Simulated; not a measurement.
# Y2C monolayer: phonon inputs changed

Aim: a phonon run on Y2C monolayer at the usual settings, then tests of other inputs against it.

Method: DFT PBE, scalar-relativistic, plane waves, PAW.

This is a report of a sequence of runs, with most program output left out.

### Step 1. The structure

The cell holds 3 atoms: 1 C and 2 Y. Cell: a = 3.549 Å, b = 3.549 Å, c = 28.600 Å, α = 90.0°, β = 90.0°, γ = 120.0°. Vacuum lies along c.

### Step 2. Modes at Γ

The cell comes from relaxations at this level that are not shown. The zone centre comes first: it holds the modes that light can see, as far as symmetry allows. No field response is asked, since the mesh shows no gap.

input.yaml

```yaml
crystal:
  lattice:
    - [3.5486746656, 0.0, 0.0]
    - [-1.7743373328, 3.0732424102, 0.0]
    - [0.0, 0.0, 28.6]
  atoms:
    - { symbol: C, position: [0.0, 0.0, 0.3496503497] }
    - { symbol: "Y", position: [0.3333333333, 0.6666666667, 0.3968657332] }
    - { symbol: "Y", position: [0.6666666667, 0.3333333333, 0.3024349661] }
  periodic: [true, true, false]
kpoints:
  mp_grid: { grid: [18, 18, 1] }
hamiltonian:
  xc: pbe
scf:
  occupations: { method: methfessel_paxton, width: 0.15 }
output:
  eigenvalues: true
phonons:
  method: dfpt
```

Command:

```
$ dft run input.yaml --threads 8 --pin off --max-ram 14336MiB --backend cpu --events-out ev --progress --plain --runs-dir out
```

The job ended after 49 s (8 threads of Arm Neoverse V2, shared host; peak memory 2 GiB).

This step gave:

| Item | Value |
| --- | --- |
| gap on the k-mesh | 0 eV |
| sum-rule residual before enforcement | 5.34e-5 eV/Å² |
| point group | -3m |
| area per atom | 3.635 Å² |
| highest optical mode at the zone centre (no LO-TO term) | 392 cm⁻¹ |
| lowest optical zone-centre mode | 128.6 cm⁻¹ |

Patterns of degenerate modes are one choice out of their space. Modes at Γ, with each element's share of the kinetic energy:

| mode | frequency (cm⁻¹) | symmetry | C % | Y % |
| --- | --- | --- | --- | --- |
| 1 | 0.0 | acoustic | 6 | 94 |
| 2 | 0.0 | acoustic | 6 | 94 |
| 3 | 0.0 | acoustic | 6 | 94 |
| 4 | 128.6 | Eg | 0 | 100 |
| 5 | 128.6 | Eg | 0 | 100 |
| 6 | 205.1 | A1g | 0 | 100 |
| 7 | 221.9 | A2u | 94 | 6 |
| 8 | 392.0 | Eu | 94 | 6 |
| 9 | 392.0 | Eu | 94 | 6 |

Displacements in mode 5 (128.6 cm⁻¹), the largest set to 1:
```
C1   0.00  0.00  0.00
Y2  -0.42  1.00  0.00
Y3   0.42 -1.00  0.00
```

Displacements in mode 9 (392.0 cm⁻¹), the largest set to 1:
```
C1   0.00  1.00  0.00
Y2   0.00 -0.07  0.00
Y3   0.00 -0.07  0.00
```

Before it was imposed, the acoustic sum rule was missed by 5.3e-5 eV/Å². Small misses are needed for a sound result but don't prove that mesh and cutoff are converged. The lowest optical mode is real, 129 cm⁻¹.

### Step 3. Response at finite wavevector

Stability and thermal properties need the whole zone. Linear response on a 6×6×1 q mesh gives force constants as far as a supercell of that size would.

input.yaml, as its differences from that of step 2:

```diff
@@ -20 +20,10 @@
   method: dfpt
+  qmesh: [6, 6, 1]
+  temperatures: { t_max: 1000, t_step: 50 }
+  qpath:
+    path:
+      - [0.0, 0.0, 0.0]
+      - [0.5, 0.0, 0.0]
+      - [0.33333333, 0.33333333, 0.0]
+      - [0.0, 0.0, 0.0]
+    npoints: 10
```

Elapsed: 11 min, on 8 threads; peak memory 3.7 GiB; 83 min of CPU time.

Numbers from this step:

* sum-rule residual before enforcement: 6.25e-5 eV/Å²
* lowest frequency on the path: 0 cm⁻¹
* highest frequency on the path or at a solved wavevector: 484.3 cm⁻¹
* mean frequency: 221.6 cm⁻¹
* lowest mode on the q mesh (acoustic modes at Γ apart): 29.83 cm⁻¹
* zero-point energy per atom: 41.18 meV
* heat capacity at 300 K: 22.21 J/(mol atoms K)
* vibrational entropy at 300 K: 29.62 J/(mol atoms K)

Frequencies (cm⁻¹) solved at each irreducible wavevector; negative means imaginary. Frequencies by wavevector, by row:

| q in reciprocal lattice units | star | mode 1 | mode 2 | mode 3 | mode 4 | mode 5 | mode 6 | mode 7 | mode 8 | mode 9 |
| --- | --- | --- | --- | --- | --- | --- | --- | --- | --- | --- |
| 0 0 0 | 1 | 0 | 0 | 0 | 128.6 | 128.6 | 205.1 | 221.9 | 392 | 392 |
| 0 0.1667 0 | 6 | 29.8 | 59.6 | 89.1 | 133.2 | 141.2 | 198.1 | 304.9 | 383.4 | 398.5 |
| 0 0.3333 0 | 6 | 88.2 | 104.7 | 120.8 | 135.2 | 161.8 | 197.6 | 355.6 | 381.7 | 450.8 |
| 0 -0.5 0 | 3 | 118.2 | 126.6 | 135 | 136.4 | 183.1 | 195 | 357.4 | 383.4 | 484.3 |
| 0.1667 0.1667 0 | 6 | 70.1 | 99.9 | 119.6 | 139.6 | 154.7 | 196.2 | 347.3 | 391.2 | 430.7 |
| 0.1667 0.3333 0 | 12 | 117.2 | 126.7 | 132.9 | 149.2 | 170.7 | 193.3 | 362.1 | 402.3 | 466.2 |
| 0.3333 0.3333 0 | 2 | 137.7 | 137.7 | 138.7 | 167.3 | 167.3 | 184.9 | 353.1 | 438.8 | 438.8 |

Symmetry leaves 7 wavevectors to solve. The lowest mode among them, the acoustic zeros apart, lies at q = (0, 0.167, 0) and is real, 29.8 cm⁻¹.

### Step 4. Test: SCF threshold 1e-05 eV

The change under test: SCF threshold 1e-05 eV. Left out, the threshold of a response run is 1e-10 eV or tighter, since second derivatives need a tighter ground state than energies do; the typed value is looser. Against the base run the input also has a 2×2×1 q mesh and a cap on SCF iterations.

input.yaml, as its differences from that of step 3:

```diff
@@ -16,2 +16,4 @@
   occupations: { method: methfessel_paxton, width: 0.15 }
+  max_iter: 70
+  convergence: { dr2_threshold: 1.0e-05 }
 output:
@@ -20,3 +22,3 @@
   method: dfpt
-  qmesh: [6, 6, 1]
+  qmesh: [2, 2, 1]
   temperatures: { t_max: 1000, t_step: 50 }
```

Run time: 87 s. Hardware: 8 threads; peak memory 1.7 GiB.

This step gave:

```
sum-rule residual before enforcement                    : 0.04331 eV/Å²
mean frequency                                          : 222.4 cm⁻¹
highest optical mode at the zone centre (no LO-TO term) : 392.0 cm⁻¹
lowest mode on the q mesh (acoustic modes at Γ apart)   : 118.2 cm⁻¹
zero-point energy per atom                              : 41.34 meV
heat capacity at 300 K                                  : 22.20 J/(mol atoms K)
vibrational entropy at 300 K                            : 29.05 J/(mol atoms K)
```

Frequencies (cm⁻¹) solved at each irreducible wavevector; negative means imaginary. Frequencies by wavevector, by row:

| q in reciprocal lattice units | star | mode 1 | mode 2 | mode 3 | mode 4 | mode 5 | mode 6 | mode 7 | mode 8 | mode 9 |
| --- | --- | --- | --- | --- | --- | --- | --- | --- | --- | --- |
| 0 0 0 | 1 | 0 | 0 | 0 | 128.6 | 128.6 | 205.1 | 221.8 | 392 | 392 |
| 0 -0.5 0 | 3 | 118.2 | 126.6 | 135 | 136.4 | 183.1 | 195 | 357.4 | 383.4 | 484.3 |

Patterns of degenerate modes are one choice out of their space. Modes at Γ, with each element's share of the kinetic energy:

| mode | frequency (cm⁻¹) | symmetry | C % | Y % |
| --- | --- | --- | --- | --- |
| 1 | 0.0 | acoustic | 6 | 94 |
| 2 | 0.0 | acoustic | 6 | 94 |
| 3 | 0.0 | acoustic | 6 | 94 |
| 4 | 128.6 | Eg | 0 | 100 |
| 5 | 128.6 | Eg | 0 | 100 |
| 6 | 205.1 | A1g | 0 | 100 |
| 7 | 221.8 | A2u | 94 | 6 |
| 8 | 392.0 | Eu | 94 | 6 |
| 9 | 392.0 | Eu | 94 | 6 |

With SCF threshold 1e-05 eV the modes at Γ move by less than 0.1 cm⁻¹.

### Step 5. Test: symmetry off

The change under test: symmetry off. The result should not change, only the cost. Against the base run the input also has no q mesh.

input.yaml

```yaml
crystal:
  lattice:
    - [3.5486746656, 0.0, 0.0]
    - [-1.7743373328, 3.0732424102, 0.0]
    - [0.0, 0.0, 28.6]
  atoms:
    - { symbol: C, position: [0.0, 0.0, 0.3496503497] }
    - { symbol: "Y", position: [0.3333333333, 0.6666666667, 0.3968657332] }
    - { symbol: "Y", position: [0.6666666667, 0.3333333333, 0.3024349661] }
  symmetry: { detect: false }
  periodic: [true, true, false]
kpoints:
  mp_grid: { grid: [18, 18, 1] }
hamiltonian:
  xc: pbe
scf:
  occupations: { method: methfessel_paxton, width: 0.15 }
output:
  eigenvalues: true
phonons:
  method: dfpt
```

Elapsed: 2.1 min, on 8 threads; peak memory 3 GiB; 16 min of CPU time.

This step gave:

```
sum-rule residual before enforcement                    : 2.13e-5 eV/Å²
highest optical mode at the zone centre (no LO-TO term) : 392 cm⁻¹
```

Patterns of degenerate modes are one choice out of their space. Modes at Γ, with each element's share of the kinetic energy:

(Unchanged from step 2.)

With symmetry off the modes at Γ move by less than 0.1 cm⁻¹.

### Step 6. Test: first element's mass doubled

The change under test: first element's mass doubled. Force constants stay, and frequencies scale with the masses. Against the base run the input also has a 2×2×1 q mesh.

input.yaml, as its differences from that of step 5:

```diff
@@ -9,3 +9,2 @@
     - { symbol: "Y", position: [0.6666666667, 0.3333333333, 0.3024349661] }
-  symmetry: { detect: false }
   periodic: [true, true, false]
@@ -21 +20,11 @@
   method: dfpt
+  qmesh: [2, 2, 1]
+  temperatures: { t_max: 1000, t_step: 50 }
+  qpath:
+    path:
+      - [0.0, 0.0, 0.0]
+      - [0.5, 0.0, 0.0]
+      - [0.33333333, 0.33333333, 0.0]
+      - [0.0, 0.0, 0.0]
+    npoints: 10
+  masses: [{ species: C, mass: 24.022 }]
```

Wall time 86 s (8 threads); peak memory 1.7 GiB; 11 min of CPU time.

This step gave:

- sum-rule residual before enforcement: 6.14e-5 eV/Å²
- highest frequency on the path or at a solved wavevector: 344.1 cm⁻¹
- mean frequency: 184.9 cm⁻¹
- highest optical mode at the zone centre (no LO-TO term): 285.8 cm⁻¹
- lowest mode on the q mesh (acoustic modes at Γ apart): 116.2 cm⁻¹
- zero-point energy per atom: 34.38 meV
- heat capacity at 300 K: 23.13 J/(mol atoms K)
- vibrational entropy at 300 K: 31.40 J/(mol atoms K)

Frequencies (cm⁻¹) solved at each irreducible wavevector; negative means imaginary. Frequencies by wavevector, by row:

| q in reciprocal lattice units | star | mode 1 | mode 2 | mode 3 | mode 4 | mode 5 | mode 6 | mode 7 | mode 8 | mode 9 |
| --- | --- | --- | --- | --- | --- | --- | --- | --- | --- | --- |
| 0 0 0 | 1 | 0 | 0 | 0 | 128.6 | 128.6 | 161.8 | 205.1 | 285.8 | 285.8 |
| 0 -0.5 0 | 3 | 116.2 | 126.6 | 133.4 | 136.4 | 182.6 | 195 | 256.6 | 274.3 | 344.1 |

With first element's mass doubled the lowest optical mode at Γ goes from 128.6 to 128.6 cm⁻¹ and the highest from 392.0 to 285.8 cm⁻¹.

### Step 7. Summary of results

```
highest optical mode at the zone centre (no LO-TO term), base                         : 392 cm⁻¹
lowest optical zone-centre mode, base                                                 : 129 cm⁻¹
highest optical mode at the zone centre (no LO-TO term), SCF threshold 1e-05 eV       : 392 cm⁻¹
lowest optical zone-centre mode, SCF threshold 1e-05 eV                               : 129 cm⁻¹
highest optical mode at the zone centre (no LO-TO term), symmetry off                 : 392 cm⁻¹
lowest optical zone-centre mode, symmetry off                                         : 129 cm⁻¹
highest optical mode at the zone centre (no LO-TO term), first element's mass doubled : 286 cm⁻¹
lowest optical zone-centre mode, first element's mass doubled                         : 129 cm⁻¹
```

What this shows: With SCF threshold 1e-05 eV the modes at Γ move by less than 0.1 cm⁻¹. With symmetry off the modes at Γ move by less than 0.1 cm⁻¹. With first element's mass doubled the lowest optical mode at Γ goes from 128.6 to 128.6 cm⁻¹ and the highest from 392.0 to 285.8 cm⁻¹. With no gap, or one that is small against the smearing, the frequencies hang on the k mesh and the smearing, most of all near Kohn anomalies. In a sheet or slab the interpolated bending branch near Γ is rough, since the rotational sum rule isn't imposed. A phonon run warned that its eigensolver left some bands unconverged in a pass. The starting cell was built on a prototype and not taken from a measurement. These are harmonic frequencies at zero temperature: anharmonic shifts, linewidths and thermal expansion are left out.

[Logs are printed without paths, hosts, clocks, repeated set-up lines and the standing remarks that a program may print on its own settings, such as how far it seeks lower states.]

[Hosts, paths, dates, database ids (printed as entryN), source tags and the programs' standing remarks are cut or masked in the printed files.]
